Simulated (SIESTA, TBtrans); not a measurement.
# 17 atomic layers of GaAs(001), As-terminated, between Pt(100) leads (relaxed at zero bias, lead layers held): electron transport, part 2 of 2

A study of how the conductance of 17 atomic layers of GaAs(001), As-terminated, between Pt(100) leads (relaxed at zero bias, lead layers held) changes with the level of theory. The current runs along the third cell vector; the first and last atoms are layers of the leads.

SIESTA 5.4.2 and TBtrans 5.4.2; PBE, numerical atomic orbitals (DZP), PseudoDojo norm-conserving files converted to PSML; other levels are named step by step (the session's first sound run).

So far, conductance (G₀): step 5 (transmission at zero bias, case PBE, DZP, periodic) 0.00978. Also open channels of the lead: step 5 4.12.

## (6) Self-consistent junction, 0 V, case basis SZP

This step: PBE, numerical atomic orbitals (SZP), PseudoDojo norm-conserving files converted to PSML; periodic run of the junction (SIESTA 5.4.2).

Changed here: basis SZP. A smaller basis is cheaper as a rule and a larger one more complete; the conductance shows what that is worth. The electrode was run again at this level first.

Input file DEV.fdf:

```
SystemLabel DEV
NumberOfAtoms 43
NumberOfSpecies 3
%block ChemicalSpeciesLabel
  1 78 Pt
  2 33 As
  3 31 Ga
%endblock ChemicalSpeciesLabel
LatticeConstant 1.0 Ang
%block LatticeVectors
  3.970000 0.000000 0.000000
  0.000000 3.970000 0.000000
  0.000000 0.000000 50.758668
%endblock LatticeVectors
AtomicCoordinatesFormat Ang
%block AtomicCoordinatesAndAtomicSpecies
  0.000000 0.000000 0.992500 1
  1.985000 1.985000 0.992500 1
  1.985000 0.000000 2.977500 1
  0.000000 1.985000 2.977500 1
  0.000000 0.000000 4.962500 1
  1.985000 1.985000 4.962500 1
  1.985000 0.000000 6.947500 1
  0.000000 1.985000 6.947500 1
  -0.000000 0.000000 8.946152 1
  1.985000 1.985000 8.888387 1
  1.985000 0.000000 10.845916 1
  0.000000 1.985000 11.000712 1
  0.000000 -0.000000 12.546407 2
  1.985000 -0.000000 14.145478 3
  1.985000 1.985000 15.590583 2
  -0.000000 1.985000 17.066487 3
  0.000000 -0.000000 18.518709 2
  1.985000 -0.000000 19.987443 3
  1.985000 1.985000 21.449975 2
  0.000000 1.985000 22.919080 3
  -0.000000 -0.000000 24.385390 2
  1.985000 -0.000000 25.852610 3
  1.985000 1.985000 27.320802 2
  0.000000 1.985000 28.784324 3
  -0.000000 0.000000 30.252205 2
  1.985000 -0.000000 31.705313 3
  1.985000 1.985000 33.180938 2
  0.000000 1.985000 34.627798 3
  0.000000 0.000000 36.227705 2
  1.985000 -0.000000 37.774321 1
  -0.000000 1.985000 37.930160 1
  -0.000000 0.000000 39.833290 1
  1.985000 1.985000 39.889977 1
  1.985000 0.000000 41.849859 1
  -0.000000 1.985000 41.825785 1
  0.000000 0.000000 43.811168 1
  1.985000 1.985000 43.811168 1
  1.985000 0.000000 45.796168 1
  0.000000 1.985000 45.796168 1
  0.000000 0.000000 47.781168 1
  1.985000 1.985000 47.781168 1
  1.985000 0.000000 49.766168 1
  0.000000 1.985000 49.766168 1
%endblock AtomicCoordinatesAndAtomicSpecies
XC.Functional GGA
XC.Authors PBE
PAO.BasisSize SZP
PAO.EnergyShift 0.01 Ry
PAO.SplitNorm 0.15
Mesh.Cutoff 300 Ry
ElectronicTemperature 300 K
Spin non-polarized
MaxSCFIterations 200
SCF.MustConverge true
SCF.DM.Tolerance 0.0001
SCF.H.Tolerance 0.001 eV
SCF.Mixer.Method Pulay
SCF.Mixer.Weight 0.05
SCF.Mixer.History 10
WriteMullikenPop 1
%block kgrid.MonkhorstPack
  8 0 0 0.0
  0 8 0 0.0
  0 0 2 0.0
%endblock kgrid.MonkhorstPack
%block TS.Elecs
  Left
  Right
%endblock TS.Elecs
%block TS.Elec.Left
  HS ELEC.TSHS
  DM-init bulk
  chemical-potential Left
  semi-inf-direction -A3
  electrode-position 1
  bulk true
  Eta 0.0001 eV
  Out-of-core true
  tbt.Out-of-core false
%endblock TS.Elec.Left
%block TS.Elec.Right
  HS ELEC.TSHS
  DM-init bulk
  chemical-potential Right
  semi-inf-direction +A3
  electrode-position end -1
  bulk true
  Eta 0.0001 eV
  Out-of-core true
  tbt.Out-of-core false
%endblock TS.Elec.Right
%block TS.ChemPots
  Left
  Right
%endblock TS.ChemPots
%block TS.ChemPot.Left
  mu V/2
  contour.eq
    begin
      C-Left
      T-Left
    end
%endblock TS.ChemPot.Left
%block TS.Contour.C-Left
  part circle
  from -120.0 eV + V/2 to -10 kT + V/2
  points 40
  method g-legendre
%endblock TS.Contour.C-Left
%block TS.Contour.T-Left
  part tail
  from prev to inf
  points 10
  method g-fermi
%endblock TS.Contour.T-Left
%block TS.ChemPot.Right
  mu -V/2
  contour.eq
    begin
      C-Right
      T-Right
    end
%endblock TS.ChemPot.Right
%block TS.Contour.C-Right
  part circle
  from -120.0 eV - V/2 to -10 kT - V/2
  points 40
  method g-legendre
%endblock TS.Contour.C-Right
%block TS.Contour.T-Right
  part tail
  from prev to inf
  points 10
  method g-fermi
%endblock TS.Contour.T-Right
TS.Elecs.Neglect.Principal true
TS.Contours.Eq.Pole 2.5 eV
%block TS.Contours.nEq
  neq
%endblock TS.Contours.nEq
%block TS.Contour.nEq.neq
  part line
  from -|V|/2 - 5 kT to |V|/2 + 5 kT
  delta 0.02 eV
  method mid-rule
%endblock TS.Contour.nEq.neq
Diag.ParallelOverK true
SaveElectrostaticPotential true
DM.UseSaveDM true
SolutionMethod diagon
TS.HS.Save true
```

Command:

```bash
$ OMP_NUM_THREADS=1 mpirun -n 4 siesta DEV.fdf > szp.scf0.out
```

It took 9.9 min on 4 MPI ranks of Arm Neoverse V1, shared host; peak memory 1.6 GiB.

This step gave:

| Quantity | Value |
| --- | --- |
| free energy | -134965.5247 eV |
| Fermi energy | -2.845 eV |
| orbitals | 576 |
| lead step | -0.004937 eV |

Counted from each run's Fermi level, the end layer's on-site energies lie 0.0049 eV from those of the bulk electrode, a small step on average. The largest force on an atom between the electrode layers is 0.37 eV/Å.

## (7) T(E) at 0 V, case basis SZP

This step: PBE, numerical atomic orbitals (SZP), PseudoDojo norm-conserving files converted to PSML; Hamiltonian of the periodic cell between leads' self-energies (TBtrans 5.4.2).

Input file TBT.fdf:

```
TS.Voltage 0 eV
TBT.HS DEV.TSHS
%block TBT.k
  14 0 0 0.0
  0 14 0 0.0
  0 0 1 0.0
%endblock TBT.k
%block TBT.Contour.line
  from -1.02 eV to 1.02 eV
  delta 0.04 eV
  method mid-rule
%endblock TBT.Contour.line
TBT.T.Bulk true
TBT.DOS.Gf true
TBT.T.Eig 0
TBT.Elecs.Eta 0.0001 eV
%include DEV.fdf
```

Command:

```bash
$ OMP_NUM_THREADS=1 mpirun -n 4 tbtrans TBT.fdf > szp.tbt0.out
```

The job ended after 2.9 min (4 MPI ranks; peak memory 0.23 GiB).

Numbers from this step:

- transmission at the Fermi level: 0.01088
- open channels of the lead: 4.175
- conductance: 0.007650 G₀
- conductance per area: 3.76e12 S/m²

One spin. The transmission by energy, zero at the Fermi level:

| energy (eV) | transmission |
| --- | --- |
| -1.000 | 0.0657 |
| -0.960 | 0.0498 |
| -0.880 | 0.0261 |
| -0.840 | 0.0194 |
| -0.800 | 0.0181 |
| -0.720 | 0.0353 |
| -0.680 | 0.0184 |
| -0.640 | 0.00967 |
| -0.560 | 0.00689 |
| -0.520 | 0.00634 |
| -0.440 | 0.00532 |
| -0.400 | 0.00538 |
| -0.360 | 0.00507 |
| -0.280 | 0.00537 |
| -0.240 | 0.00695 |
| -0.200 | 0.00525 |
| -0.120 | 0.00539 |
| -0.080 | 0.00697 |
| -0.040 | 0.00526 |
| 0.000 | 0.0109 |
| 0.040 | 0.00623 |
| 0.080 | 0.00751 |
| 0.120 | 0.00854 |
| 0.200 | 0.00955 |
| 0.240 | 0.00992 |
| 0.280 | 0.0103 |
| 0.360 | 0.0103 |
| 0.400 | 0.0122 |
| 0.440 | 0.0157 |
| 0.520 | 0.0266 |
| 0.560 | 0.0339 |
| 0.640 | 0.0596 |
| 0.680 | 0.0572 |
| 0.720 | 0.0638 |
| 0.800 | 0.0759 |
| 0.840 | 0.0838 |
| 0.880 | 0.0974 |
| 0.960 | 0.141 |
| 1.000 | 0.177 |

The conductance is 0.00765 G0, 22 % under that of the case PBE, DZP, periodic. That is a thermal mean; T at the Fermi level itself gives 0.0109 G0, and T(E) is not smooth near it. Per area that is a resistance of 0.266 Ω µm².

## (8) The ladder of levels

This step: transmission of one junction over levels of basis, functional and code, with cost (SIESTA post-processed).

The levels are set side by side. They share one geometry, unless a row names other leads, so they differ by the settings that each row names.

Times from shared hosts. Ladder, by row:

| level | program | T at E_F, sum over listed spins | conductance (G0) | r.m.s. of T(E) from the first row | core-minutes, all zero-bias steps |
| --- | --- | --- | --- | --- | --- |
| PBE, DZP, periodic | TBtrans | 0.01581 | 0.009782 | 0 | 136.7 |
| basis SZP | TBtrans | 0.01088 | 0.00765 | 0.009513 | 52.06 |

1e-10 stands for smaller values and for energies where a level's lead has no channel. Table of transmission by energy, zero at the Fermi level:

| energy (eV) | PBE, DZP, periodic | basis SZP |
| --- | --- | --- |
| -1.000 | 0.0748 | 0.0657 |
| -0.920 | 0.0497 | 0.0434 |
| -0.880 | 0.0260 | 0.0261 |
| -0.800 | 0.0182 | 0.0181 |
| -0.720 | 0.0462 | 0.0353 |
| -0.640 | 0.0102 | 0.00967 |
| -0.600 | 0.00836 | 0.00790 |
| -0.520 | 0.00667 | 0.00634 |
| -0.440 | 0.00578 | 0.00532 |
| -0.360 | 0.00552 | 0.00507 |
| -0.320 | 0.00524 | 0.00482 |
| -0.240 | 0.00749 | 0.00695 |
| -0.160 | 0.00564 | 0.00507 |
| -0.120 | 0.00599 | 0.00539 |
| -0.040 | 0.00589 | 0.00526 |
| 0.000 | 0.0158 | 0.0109 |
| 0.040 | 0.00737 | 0.00623 |
| 0.120 | 0.0104 | 0.00854 |
| 0.160 | 0.0115 | 0.0105 |
| 0.240 | 0.0126 | 0.00992 |
| 0.320 | 0.0182 | 0.0108 |
| 0.360 | 0.0145 | 0.0103 |
| 0.440 | 0.0244 | 0.0157 |
| 0.520 | 0.0390 | 0.0266 |
| 0.600 | 0.0669 | 0.0450 |
| 0.640 | 0.0647 | 0.0596 |
| 0.720 | 0.0718 | 0.0638 |
| 0.800 | 0.0832 | 0.0759 |
| 0.880 | 0.111 | 0.0974 |
| 0.920 | 0.137 | 0.113 |
| 1.000 | 0.207 | 0.177 |

## (9) Results

```
conductance, PBE, DZP, periodic                                                      : 0.00978 G₀
conductance, basis SZP                                                               : 0.00765 G₀
largest force component left on a free atom in the relaxation shown, at its settings : 0.0845 eV/Å
```

What this shows: The conductance is 0.00978 G0 by PBE, DZP, periodic and spans 0.00765 (basis SZP) to 0.00978 G0 (PBE, DZP, periodic) over the 2 levels of the ladder counted here; side tests aren't counted. So the choice matters moderately. In the case PBE, DZP, periodic the junction passes 0.24 % of what the lead's channels allow. Among rungs that give a conductance the cost spans 52 to 137 core-minutes on shared hosts, where costs within about 30 % count as alike and the number of cycles enters too; no other level comes within 10 % of the conductance by PBE, DZP, periodic. In the case PBE, DZP, periodic T(E) doesn't run one way near the Fermi level; it lies from 0.0059 to 0.016 within 0.08 eV. The transverse mesh and the energy step were not refined, so the conductance is not shown to be converged. The barrier is strained to the lead's lattice, with one termination and registry; semilocal functionals give it too small a gap. Spin-orbit coupling is left out. Of the session's 8 records, 1 is not shown: repeated electrode runs and relaxations, cycles of the same form as earlier ones, some side tests of settings, or summaries that rest on unsound runs.

[Logs are printed without paths, hosts, clocks, repeated set-up lines and the standing remarks that a program may print on its own settings, such as how far it seeks lower states.]

[Hosts, paths, dates, database ids (printed as entryN), source tags and the programs' standing remarks are cut or masked in the printed files.]
